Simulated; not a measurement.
# From PBE to G0W0: Y2CF2/Y2CF2 (MXene multilayer)

How far does one-shot GW move the PBE gap of Y2CF2/Y2CF2 (MXene multilayer)?

Program: an electronic-structure code. Level of theory: PBE, then G0W0 on it, plane waves, PAW. Results are calculated unless marked as measured.

### Step 1. The structure

The cell holds 10 atoms: 2 C, 4 Y and 4 F. Its edges and angles: a = 3.560 Å, b = 3.560 Å, c = 50.600 Å, α = 90.0°, β = 90.0°, γ = 120.0°. It derives from C1F2Y2. Regions: layer 1 (Y2CF2), 5 atoms (1 C, 2 Y and 2 F); layer 2 (Y2CF2), 5 atoms (1 C, 2 Y and 2 F). Vacuum lies along c.

Structure file:

```xyz
10
Lattice="3.5600 0.0000 0.0000 -1.7800 3.0831 0.0000 0.0000 0.0000 50.6000" Properties=species:S:1:pos:R:3
C     0.0000    0.0000   21.7000
Y     0.0000    2.0554   23.0000
Y     1.7800    1.0277   20.4000
F     1.7800    1.0277   23.9500
F     0.0000    2.0554   19.4500
C     0.0000    0.0000   28.9000
Y     0.0000    2.0554   30.2000
Y     1.7800    1.0277   27.6000
F     1.7800    1.0277   31.1500
F     0.0000    2.0554   26.6500
```

The start is a generated structure, not a measured one. In the band run's own cell and settings the largest force is 0.07 eV/Å. The default PAW set here is soft_2. Its files were made with PBE. The Coulomb interaction is cut off across the vacuum.

### Step 2. Relaxing the structure

The structure is relaxed first.

This step: DFT, PBE-D3(BJ), plane waves, PAW.

The input, input.yaml:

```yaml
crystal:
  lattice:
    - [3.56, 0.0, 0.0]
    - [-1.78, 3.0830504375, 0.0]
    - [0.0, 0.0, 50.6]
  atoms:
    - { symbol: C, position: [0.0, 0.0, 0.4288537549] }
    - { symbol: "Y", position: [0.3333333333, 0.6666666667, 0.4545454545] }
    - { symbol: "Y", position: [0.6666666667, 0.3333333333, 0.4031620553] }
    - { symbol: F, position: [0.6666666667, 0.3333333333, 0.4733201581] }
    - { symbol: F, position: [0.3333333333, 0.6666666667, 0.3843873518] }
    - { symbol: C, position: [0.0, 0.0, 0.5711462451] }
    - { symbol: "Y", position: [0.3333333333, 0.6666666667, 0.5968379447] }
    - { symbol: "Y", position: [0.6666666667, 0.3333333333, 0.5454545455] }
    - { symbol: F, position: [0.6666666667, 0.3333333333, 0.6156126482] }
    - { symbol: F, position: [0.3333333333, 0.6666666667, 0.5266798419] }
  periodic: [true, true, false]
kpoints:
  mp_grid: { grid: [9, 9, 1] }
hamiltonian:
  xc: pbe
  dispersion: d3bj
scf:
  occupations: { method: fermi_dirac, width: 0.02 }
relax:
  f_tol: 0.01
  max_steps: 100
  cell: {}
```

Started as:

```console
$ dft run input.yaml --threads 4 --pin off --max-ram 17510MiB --backend cpu --events-out ev --progress --plain --runs-dir out
```

Numbers of over 12 decimals in the logs are rounded to 6 here.

Output:

```text
Engine: dft, aarch64-unknown-linux-gnu
Pseudopotentials: kind: paw
Pseudopotential: C, paw, valence charge 4, recommended cutoff 420 eV (normal), C.paw
Pseudopotential: Y, paw, valence charge 11, recommended cutoff 420 eV (normal), Y.paw
Pseudopotential: F, paw, valence charge 7, recommended cutoff 420 eV (normal), F.paw
Functional definition: PBE
  parameter kappa = 0.804
  parameter beta = 0.066725
  exchange = pbe_x(kappa = kappa, mu = beta*pi^2/3)
  correlation = pbe_c(beta = beta)
Crystal: 10 atoms, lattice volume = 555.368 Å³
Basis set: ecut = 420 eV, 10711 PW (Γ), exchange–correlation on 48×48×720 points (8 copies of the dense FFT grid, shifted against one another)
Bands: 50, of which v1, the nominal top of the filled ones, is band 40 counted from 1 (39 counted from 0)
Symmetry: 12 space group operations
Space group: P-3m1 (ITA 164), of the structure as read, at distance tolerance 8.2e-5 Å
k-points: 12 of 81
Non-local potential: C, projectors of the file, l = 0: 2, l = 1: 2, l = 2: 1
Non-local potential: Y, projectors of the file, l = 0: 3, l = 1: 2, l = 2: 2, l = 3: 1
Non-local potential: F, projectors of the file, l = 0: 2, l = 1: 2, l = 2: 1
PAW form: soft (Blöchl's): semilocal exchange-correlation on the pseudo side does not see the compensation charge
PAW one-centre angular grid: C, 110 points (default); XC on 64 Gauss nodes
PAW one-centre angular grid: Y, 590 points (default); XC on 64 Gauss nodes
PAW one-centre angular grid: F, 110 points (default); XC on 64 Gauss nodes
Initial density: superposition of atomic densities (neutral atoms: chi_scale 0, normalization atom), corrected by the library's trained network
Initial wavefunctions: pseudopotential atomic-orbital guess
Functional: x = pbe(κ = 0.804, μ = 0.219515), c = pbe(β = 0.066725)
SCF iter   1: F=—  HF=-19143.805975 eV  |F-HF|=—  |Δ(HF+E_count)|=         —  Δρ=2.67e-3  dr2=6.10e-2  ethr=1.77e-3  ⟨swp⟩=18.1  Hψ=4225  notcnv=0  defer=3
preconditioner: auto → Resta (q_TF=auto, 1.975 Å⁻¹)  ε∞=1.7  [insulator: Δε(μ)=1.449 eV  Ē_g=14.695 eV  σ=0.020 eV  W_gap=1.00  n_scr=30 (ndim 8)  ℏωp=12.6 eV  f_vac=0.717  D(μ)=0.00/eV (n_scr^D=0)  ε∞_Penn≈1.7  vacuum switching on, ρ_ref=1.6e-2 e/Å³]
SCF iter   2: F=—  HF=-19143.804477 eV  |F-HF|=—  |Δ(HF+E_count)|=   1.50e-3  Δρ=1.66e-3  dr2=5.91e-2  ethr=7.63e-5  ⟨swp⟩=6.0  Hψ=1581  notcnv=0  defer=36
SCF iter   3: F=—  HF=-19143.798811 eV  |F-HF|=—  |Δ(HF+E_count)|=   5.67e-3  Δρ=9.60e-4  dr2=1.31e-2  ethr=7.39e-5  ⟨swp⟩=3.9  Hψ=824  notcnv=0  defer=36
SCF iter   4: F=—  HF=-19143.798151 eV  |F-HF|=—  |Δ(HF+E_count)|=   6.60e-4  Δρ=6.44e-4  dr2=2.28e-3  ethr=1.64e-5  ⟨swp⟩=2.9  Hψ=1018  notcnv=0  defer=42
SCF iter   5: F=—  HF=-19143.797932 eV  |F-HF|=—  |Δ(HF+E_count)|=   2.19e-4  Δρ=1.98e-4  dr2=1.90e-4  ethr=2.86e-6  ⟨swp⟩=3.1  Hψ=1150  notcnv=0  defer=42
SCF iter   6: F=—  HF=-19143.797989 eV  |F-HF|=—  |Δ(HF+E_count)|=   5.68e-5  Δρ=5.93e-5  dr2=3.06e-5  ethr=2.37e-7  ⟨swp⟩=3.5  Hψ=1219  notcnv=0  defer=42
SCF iter   7: F=—  HF=-19143.798068 eV  |F-HF|=—  |Δ(HF+E_count)|=   7.91e-5  Δρ=3.97e-5  dr2=9.22e-6  ethr=3.83e-8  ⟨swp⟩=3.9  Hψ=1269  notcnv=0  defer=40
SCF iter   8: F=—  HF=-19143.798066 eV  |F-HF|=—  |Δ(HF+E_count)|=   1.75e-6  Δρ=1.67e-5  dr2=1.32e-6  ethr=1.15e-8  ⟨swp⟩=2.8  Hψ=1011  notcnv=0  defer=40
SCF iter   9: F=—  HF=-19143.798066 eV  |F-HF|=—  |Δ(HF+E_count)|=   3.11e-7  Δρ=1.19e-5  dr2=6.96e-7  ethr=1.65e-9  ⟨swp⟩=3.1  Hψ=1262  notcnv=0  defer=40
SCF iter  10: F=-19143.798066 eV  HF=-19143.798066 eV  |F-HF|=1.05e-8  |Δ(HF+E_count)|=   1.47e-7  Δρ=1.71e-6  dr2=1.52e-8  ethr=1.25e-10  ⟨swp⟩=4.4  Hψ=2996  notcnv=0
SCF 1 converged in 10 iterations: F = -19143.798066 eV  dr2 = 1.52e-8
  greatest PAW one-centre occupation: 0.993 electrons in one spin orbital (limit 2), on the Y atom at site 6 (counted from 0), in its partial waves of l = 0
relax step   1: F+E_penalty+E_count = -19143.79806624 eV  Δ(F+E_penalty+E_count) = +0.000e0 eV  max|allowed force component| = 1.624e0 eV/Å  Δτ_max = 0.0000 Å  P = +11.283 N/m  Ω = 555.368 Å³  fix = [c, alpha, beta]  reactions: c +0.000 N/m  (10 SCF iters, dr2 threshold 1.00e-7 eV, accepted)
[... from here on, the SCF cycles and remarks between the steps are left out ...]
relax step   2: F+E_penalty+E_count = -19144.58999741 eV  Δ(F+E_penalty+E_count) = -7.919e-1 eV  max|allowed force component| = 7.311e-1 eV/Å  Δτ_max = 0.1948 Å  P = +0.851 N/m  Ω = 561.743 Å³  energy of the carried Pulay correction = -3.877e-3 eV  fix = [c, alpha, beta]  reactions: c +0.000 N/m  (9 SCF iters, dr2 threshold 1.00e-6 eV, accepted)
relax step   3: F+E_penalty+E_count = -19144.76833231 eV  Δ(F+E_penalty+E_count) = -1.783e-1 eV  max|allowed force component| = 8.595e-2 eV/Å  Δτ_max = 0.1923 Å  P = -2.789 N/m  Ω = 566.313 Å³  energy of the carried Pulay correction = -6.629e-3 eV  fix = [c, alpha, beta]  reactions: c -0.000 N/m  (9 SCF iters, dr2 threshold 1.00e-6 eV, accepted)
relax step   4: F+E_penalty+E_count = -19144.81739310 eV  Δ(F+E_penalty+E_count) = -4.906e-2 eV  max|allowed force component| = 2.423e-1 eV/Å  Δτ_max = 0.1912 Å  P = +1.150 N/m  Ω = 556.687 Å³  energy of the carried Pulay correction = -8.057e-4 eV  fix = [c, alpha, beta]  reactions: c +0.000 N/m  (9 SCF iters, dr2 threshold 1.00e-6 eV, accepted)
relax step   5: F+E_penalty+E_count = -19144.84106927 eV  Δ(F+E_penalty+E_count) = -2.368e-2 eV  max|allowed force component| = 1.024e-1 eV/Å  Δτ_max = 0.0399 Å  P = +0.059 N/m  Ω = 561.426 Å³  energy of the carried Pulay correction = -3.685e-3 eV  fix = [c, alpha, beta]  reactions: c +0.000 N/m  (8 SCF iters, dr2 threshold 1.00e-6 eV, accepted)
relax step   6: F+E_penalty+E_count = -19144.84731939 eV  Δ(F+E_penalty+E_count) = -6.250e-3 eV  max|allowed force component| = 3.649e-2 eV/Å  Δτ_max = 0.0714 Å  P = -0.119 N/m  Ω = 564.668 Å³  energy of the carried Pulay correction = -5.641e-3 eV  fix = [c, alpha, beta]  reactions: c -0.000 N/m  (9 SCF iters, dr2 threshold 6.55e-7 eV, accepted)
relax step   7: F+E_penalty+E_count = -19144.84758267 eV  Δ(F+E_penalty+E_count) = -2.633e-4 eV  max|allowed force component| = 6.002e-3 eV/Å  Δτ_max = 0.0070 Å  P = +0.010 N/m  Ω = 564.569 Å³  energy of the carried Pulay correction = -5.581e-3 eV  fix = [c, alpha, beta]  reactions: c +0.000 N/m  (7 SCF iters, dr2 threshold 8.32e-8 eV, accepted)
relax step   8: F+E_penalty+E_count = -19144.85388876 eV  Δ(F+E_penalty+E_count) = -6.306e-3 eV  max|allowed force component| = 5.909e-3 eV/Å  Δτ_max = 0.0000 Å  P = +0.165 N/m  Ω = 564.569 Å³  fix = [c, alpha, beta]  reactions: c +0.000 N/m  stress off target by 1.65e-1 N/m on what of the cell is left free  SCF on the basis re-selected at this cell (its energy is not comparable with the rows above)  (8 SCF iters)
relax step   9: F+E_penalty+E_count = -19144.85359707 eV  Δ(F+E_penalty+E_count) = +2.917e-4 eV  max|allowed force component| = 1.668e-3 eV/Å  Δτ_max = 0.0034 Å  P = +0.003 N/m  Ω = 565.145 Å³  energy of the carried Pulay correction = -3.614e-4 eV  fix = [c, alpha, beta]  reactions: c +0.000 N/m  (7 SCF iters, dr2 threshold 1.44e-8 eV, accepted)
relax step  10: F+E_penalty+E_count = -19144.85404778 eV  Δ(F+E_penalty+E_count) = -4.507e-4 eV  max|allowed force component| = 1.678e-3 eV/Å  Δτ_max = 0.0000 Å  P = +0.006 N/m  Ω = 565.145 Å³  fix = [c, alpha, beta]  reactions: c +0.000 N/m  stress off target by 6.49e-3 N/m on what of the cell is left free  SCF on the basis re-selected at this cell (its energy is not comparable with the rows above)  (7 SCF iters)
basis re-selected at this cell: Δ(F+E_penalty+E_count) = -4.507e-4 eV, ΔP = +0.004 N/m vs the last step (what re-selecting the basis moved, of the pressure what is left beyond the Pulay correction that the steps carried, after the strain that the cell walked since its last selection, with what the two solves' SCF thresholds leave and, on support functions, any second-order correction that the steps lacked; it is no measure of the basis error at this ecutwfc). The dense FFT grid was sized anew with the basis: this SCF ran on 25×25×360 points, the steps before it on 24×24×360, so part of this shift can come from that change (see relax.cell in the input reference). [rest of the remark cut]
SCF converged after 7 iterations
Free energy (F): -19144.854048 eV
Harris-Foulkes:  -19144.854048 eV  (|F-HF|=1.34e-8)
Internal energy: -19144.854048 eV  (E = F + TS)
E sigma→0 (E₀):  -19144.854048 eV
Fermi energy:    -3.670623 eV
--- Per-component energies (eV) ---
  E_band       = -1566.390923
  E_kinetic    = 2229.452283
  E_local      = -436269.252195  (includes V_loc(G=0)·N_el)
  E_nonlocal   = 544.808792
  E_hartree    = 216875.547176
  E_xc         = -1115.707002
  E_vxc        = -1333.757529  (∫ρ·V_xc dr)
  E_paw        = -12300.619821  (= ΣΔE_a)
  E_vpaw       = -488.744897  (= ΣTr[D̂ρ^β])
  E_aug_tail   = 0.008295  (compensation charges beyond the density's cutoff)
  E_ewald      = 210892.755991
  E_disp       = -1.847565  (pairwise vdW)
  E_smearing   = -0.000000  (= −TS)
  E_closure    = -0.000000  (closes the sum)
  Σ components = -19144.854048   (vs F -19144.854048, Δ=0.00e0)
--- Forces (eV/Å), atoms counted from 1 ---
  atom   1  C      0.00000000     0.00000000    -0.00047750
  atom   2  Y      0.00000000    -0.00000000    -0.00027291
  atom   3  Y      0.00000000    -0.00000000    -0.00014899
  atom   4  F      0.00000000     0.00000000    -0.00014715
  atom   5  F     -0.00000000     0.00000000     0.00167760
  atom   6  C      0.00000000     0.00000000     0.00047750
  atom   7  Y     -0.00000000     0.00000000     0.00014899
  atom   8  Y     -0.00000000     0.00000000     0.00027291
  atom   9  F     -0.00000000     0.00000000    -0.00167760
  atom  10  F      0.00000000     0.00000000     0.00014715
  max |Σ_I F_I| component: 1.16e-18 eV/Å
--- 2D stress c σ (N/m, compression-positive) ---
        0.006486      -0.000000      -0.000000
       -0.000000       0.006486      -0.000000
       -0.000000      -0.000000       0.000000
  P = ½ c Tr σ = 0.0065 N/m
--- Relaxed structure (8 steps of the walk, 8 accepted, 2 SCFs on fresh bases) ---
  F+E_penalty+E_count = -19144.85404778 eV   max|allowed force component| = 1.678e-3 eV/Å   (the final SCF, on the basis selected at the relaxed cell)
  cell:  # Å, volume = 565.1447 Å³
    - [3.591197, 0, 0]
    - [-1.795599, 3.110068, 0]
    - [0, 0, 50.6]
  atoms:
    - { symbol: C, position: [2.089535262828242e-18, 4.179070525656483e-18, 0.435734] }
    - { symbol: Y, position: [0.333333, 0.666667, 0.462611] }
    - { symbol: Y, position: [0.666667, 0.333333, 0.408751] }
    - { symbol: F, position: [0.666667, 0.333333, 0.484841] }
    - { symbol: F, position: [0.333333, 0.666667, 0.385826] }
    - { symbol: C, position: [-2.0895352628282408e-18, -4.179070525656483e-18, 0.564266] }
    - { symbol: Y, position: [0.333333, 0.666667, 0.591249] }
    - { symbol: Y, position: [0.666667, 0.333333, 0.537389] }
    - { symbol: F, position: [0.666667, 0.333333, 0.614174] }
    - { symbol: F, position: [0.333333, 0.666667, 0.515159] }
```

Run time: 72 s. Hardware: 4 threads of Arm Neoverse V1, shared host; peak memory 1.2 GiB.

The steps of the relaxation:

| step | energy less that of the first step (eV) | largest force component (eV/Å) | volume (Å³) |
| --- | --- | --- | --- |
| 1 | 0.0000 | 1.6239 | 555.37 |
| 2 | -0.7919 | 0.7311 | 561.74 |
| 3 | -0.9703 | 0.0859 | 566.31 |
| 4 | -1.0193 | 0.2423 | 556.69 |
| 5 | -1.0430 | 0.1024 | 561.43 |
| 6 | -1.0493 | 0.0365 | 564.67 |
| 7 | -1.0495 | 0.0060 | 564.57 |
| 8* | -1.0558 | 0.0059 | 564.57 |
| 9 | -1.0555 | 0.0017 | 565.14 |
| 10* | -1.0560 | 0.0017 | 565.14 |

Relaxation steps marked * repeat the geometry before them on a plane-wave basis chosen anew for their cell, so energy and pressure can jump there.

Forces are held to the 12 operations that the run works with; a distortion that breaks them can't arise in this run.

| cell as run | before | after | change |
| --- | --- | --- | --- |
| a (Å) | 3.560 | 3.591 | +0.9 % |
| b (Å) | 3.560 | 3.591 | +0.9 % |

The atoms that moved most (Å, along periodic axes as changes of fractional coordinates times the final cell, across vacuum about the mean position):

| atom | dx | dy | dz | length |
| --- | --- | --- | --- | --- |
| F10 | 0.000 | 0.000 | -0.583 | 0.583 |
| F4 | 0.000 | 0.000 | 0.583 | 0.583 |
| Y2 | 0.000 | 0.000 | 0.408 | 0.408 |
| Y8 | 0.000 | 0.000 | -0.408 | 0.408 |
| C1 | 0.000 | 0.000 | 0.348 | 0.348 |
| C6 | 0.000 | 0.000 | -0.348 | 0.348 |
| Y7 | 0.000 | 0.000 | -0.283 | 0.283 |
| Y3 | 0.000 | 0.000 | 0.283 | 0.283 |

(Part 1 of 3 ends here.)

[Paths, hosts, dates, memory and timing lines, banners, echoed tables and standing remarks are left out of the program output.]

[Logs are printed without paths, hosts, clocks, repeated set-up lines and the standing remarks that a program may print on its own settings, such as how far it seeks lower states.]

[Runs of the session that timed out or met a known fault of the program may be left out.]

[Cells called generated may have been cut or substituted from an entry of the Crystallography Open Database or the Materials Project.]

[Hosts, paths, dates, database ids (printed as entryN), source tags and the programs' standing remarks are cut or masked in the printed files.]
